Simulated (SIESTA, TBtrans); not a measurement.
# Transport through 17 atomic layers of ZnSe(001), Se-terminated, between Au(100) leads (relaxed at zero bias, lead layers held), part 3 of 3

Aim: how much does the transmission of 17 atomic layers of ZnSe(001), Se-terminated, between Au(100) leads (relaxed at zero bias, lead layers held) hang on the level of theory, and what does each level cost? The current runs along the third cell vector; the first and last atoms are layers of the leads.

SIESTA 5.4.2 and TBtrans 5.4.2; PBE, numerical atomic orbitals (DZP), PseudoDojo norm-conserving files converted to PSML; other levels are named step by step (the session's first sound run).

So far, conductance (G₀): step 5 (T(E) at 0 V, case PBE, DZP, periodic) 5.4e-4. Also open channels of the lead: step 5 1.92.

### 7. T(E) at 0 V, case basis SZP

This step: PBE, numerical atomic orbitals (SZP), PseudoDojo norm-conserving files converted to PSML; Hamiltonian of the periodic cell between leads' self-energies (TBtrans 5.4.2).

The input, TBT.fdf:

```
TS.Voltage 0 eV
TBT.HS DEV.TSHS
%block TBT.k
  12 0 0 0.0
  0 12 0 0.0
  0 0 1 0.0
%endblock TBT.k
%block TBT.Contour.line
  from -1.02 eV to 1.02 eV
  delta 0.04 eV
  method mid-rule
%endblock TBT.Contour.line
TBT.T.Bulk true
TBT.DOS.Gf true
TBT.T.Eig 0
TBT.Elecs.Eta 0.0001 eV
%include DEV.fdf
```

The run is started by

```
> OMP_NUM_THREADS=1 mpirun -n 4 tbtrans TBT.fdf > szp.tbt0.out
```

The program printed:

```text
[set-up: chosen lines alone; mixer, timer, moment and ruler lines and repeats of a warning are left out throughout]
                           *  WELCOME TO TBtrans  *
reinit: Reading from file TBT.fdf
reinit: System Label: DEV
tbt: Number of transport k-points = 74
tbt: Electronic temperature (reference)             =  300.0000 K
tbt: No applied bias
tbt:           >> Electrodes <<
tbt: >> Left
tbt:   Chemical shift                               =    0.000000 eV
tbt:   Electronic temperature                       =  300.000000 K
[...]
tbt:   Electronic temperature                       =  300.000000 K
tbt:   Electrode self-energy imaginary Eta          =  0.1000E-03 eV
ts:              >> TBtrans contour <<
 Left principal cell is perfect!
 Right principal cell is perfect!
Region (27): [A]-device
  [ 9 -- 35 ]
  [ 1 -- 8 ]
  [ 9 -- 14 ]
  [ 36 -- 43 ]
  [ 30 -- 35 ]
Region (7): [TRI] device region
tbt: [memory] sum of electrode and sparse: 6.667 MB
tbt: Estimated file size of DEV.TBT.nc: 8.229 MB
[...]
Currents (ensure entire Fermi function window):
Left -> Right, V [V] / I [A]:  0.00000     V /  0.00000     A
Left -> Right, V [V] / P [W]:  0.00000     V /  0.00000     W
```

Wall time 2 min (4 MPI ranks of Arm Neoverse V2, shared host); peak memory 0.2 GiB.

Numbers from this step:

```yaml
transmission_at_the_fermi_level: 5.83e-6
open_channels_of_the_lead: 1.868
conductance: 5.87e-6 G₀
conductance_per_area: 2.62e9 S/m²
thermopower: 7.300 μV/K
```

One spin. The transmission by energy, zero at the Fermi level:

| energy (eV) | transmission |
| --- | --- |
| -1.000 | 7.1e-4 |
| -0.920 | 2.5e-4 |
| -0.880 | 1.8e-4 |
| -0.800 | 2.4e-4 |
| -0.760 | 4.6e-4 |
| -0.720 | 3.7e-4 |
| -0.640 | 3.5e-5 |
| -0.600 | 3.6e-5 |
| -0.520 | 2.1e-5 |
| -0.440 | 1.8e-5 |
| -0.360 | 1.3e-5 |
| -0.320 | 1.1e-5 |
| -0.240 | 8.6e-6 |
| -0.160 | 7.3e-6 |
| -0.120 | 6.8e-6 |
| -0.040 | 6.1e-6 |
| 0.000 | 5.8e-6 |
| 0.040 | 5.6e-6 |
| 0.120 | 5.4e-6 |
| 0.160 | 5.3e-6 |
| 0.240 | 5.3e-6 |
| 0.320 | 5.4e-6 |
| 0.360 | 5.5e-6 |
| 0.440 | 5.8e-6 |
| 0.520 | 6.3e-6 |
| 0.600 | 7.1e-6 |
| 0.640 | 7.5e-6 |
| 0.720 | 8.7e-6 |
| 0.800 | 1.0e-5 |
| 0.880 | 1.2e-5 |
| 0.920 | 1.4e-5 |
| 1.000 | 1.7e-5 |

The conductance is 5.9e-6 G0, 0.011 times that of the case PBE, DZP, periodic. The thermopower is positive, since T(E) falls through the Fermi level. Per area that is a resistance of 382 Ω µm².

### 8. Levels compared

This step: transmission of one junction over levels of basis, functional and code, with cost (SIESTA post-processed).

The levels are set side by side. They share one geometry, unless a row names other leads, so they differ by the settings that each row names.

Times from shared hosts. Ladder, by row:

| level | program | T at E_F, sum over listed spins | conductance (G0) | r.m.s. of T(E) from the first row | core-minutes, all zero-bias steps |
| --- | --- | --- | --- | --- | --- |
| PBE, DZP, periodic | TBtrans | 5.30e-4 | 5.39e-4 | 0 | 86.99 |
| basis SZP | TBtrans | 5.83e-6 | 5.87e-6 | 0.009462 | 29.14 |

1e-10 stands for smaller values and for energies where a level's lead has no channel. Transmission against energy, zero at the Fermi level:

| energy (eV) | PBE, DZP, periodic | basis SZP |
| --- | --- | --- |
| -1.000 | 0.00420 | 7.1e-4 |
| -0.920 | 0.00244 | 2.5e-4 |
| -0.880 | 0.00186 | 1.8e-4 |
| -0.800 | 0.00131 | 2.4e-4 |
| -0.720 | 0.00310 | 3.7e-4 |
| -0.640 | 0.00142 | 3.5e-5 |
| -0.600 | 6.8e-4 | 3.6e-5 |
| -0.520 | 5.5e-4 | 2.1e-5 |
| -0.440 | 4.8e-4 | 1.8e-5 |
| -0.360 | 4.4e-4 | 1.3e-5 |
| -0.320 | 4.2e-4 | 1.1e-5 |
| -0.240 | 4.1e-4 | 8.6e-6 |
| -0.160 | 4.2e-4 | 7.3e-6 |
| -0.120 | 4.4e-4 | 6.8e-6 |
| -0.040 | 4.9e-4 | 6.1e-6 |
| 0.000 | 5.3e-4 | 5.8e-6 |
| 0.040 | 5.8e-4 | 5.6e-6 |
| 0.120 | 7.3e-4 | 5.4e-6 |
| 0.160 | 8.4e-4 | 5.3e-6 |
| 0.240 | 0.00117 | 5.3e-6 |
| 0.320 | 0.00179 | 5.4e-6 |
| 0.360 | 0.00228 | 5.5e-6 |
| 0.440 | 0.00392 | 5.8e-6 |
| 0.520 | 0.00648 | 6.3e-6 |
| 0.600 | 0.00807 | 7.1e-6 |
| 0.640 | 0.00809 | 7.5e-6 |
| 0.720 | 0.00985 | 8.7e-6 |
| 0.800 | 0.0183 | 1.0e-5 |
| 0.880 | 0.0304 | 1.2e-5 |
| 0.920 | 0.0291 | 1.4e-5 |
| 1.000 | 0.0224 | 1.7e-5 |

### 9. Results

| Property | Result |
| --- | --- |
| conductance, PBE, DZP, periodic | 5.4e-4 G₀ |
| conductance, basis SZP | 5.9e-6 G₀ |
| largest force component left on a free atom in the relaxation shown, at its settings | 0.0966 eV/Å |

In words: The conductance is 5.4e-4 G0 by PBE, DZP, periodic and spans 5.9e-6 (basis SZP) to 5.4e-4 G0 (PBE, DZP, periodic) over the 2 levels of the ladder counted here; side tests aren't counted. So the choice decides the result. In the case PBE, DZP, periodic the junction passes 0.028 % of what the lead's channels allow, which is tunnelling. Among rungs that give a conductance the cost spans 29 to 87 core-minutes on shared hosts, where costs within about 30 % count as alike and the number of cycles enters too; no other level comes within 10 % of the conductance by PBE, DZP, periodic. The transverse mesh and the energy step were not refined, so the conductance is not shown to be converged. The barrier is strained to the lead's lattice, with one termination and registry; semilocal functionals give it too small a gap. Spin-orbit coupling is left out. Of the session's 8 records, 1 is not shown: repeated electrode runs and relaxations, cycles of the same form as earlier ones, some side tests of settings, or summaries that rest on unsound runs.

[Logs are printed without paths, hosts, clocks, repeated set-up lines and the standing remarks that a program may print on its own settings, such as how far it seeks lower states.]

[Hosts, paths, dates, database ids (printed as entryN), source tags and the programs' standing remarks are cut or masked in the printed files.]

[The hand estimate by Mott's formula is printed only where it lies within 25 % of the full integral.]
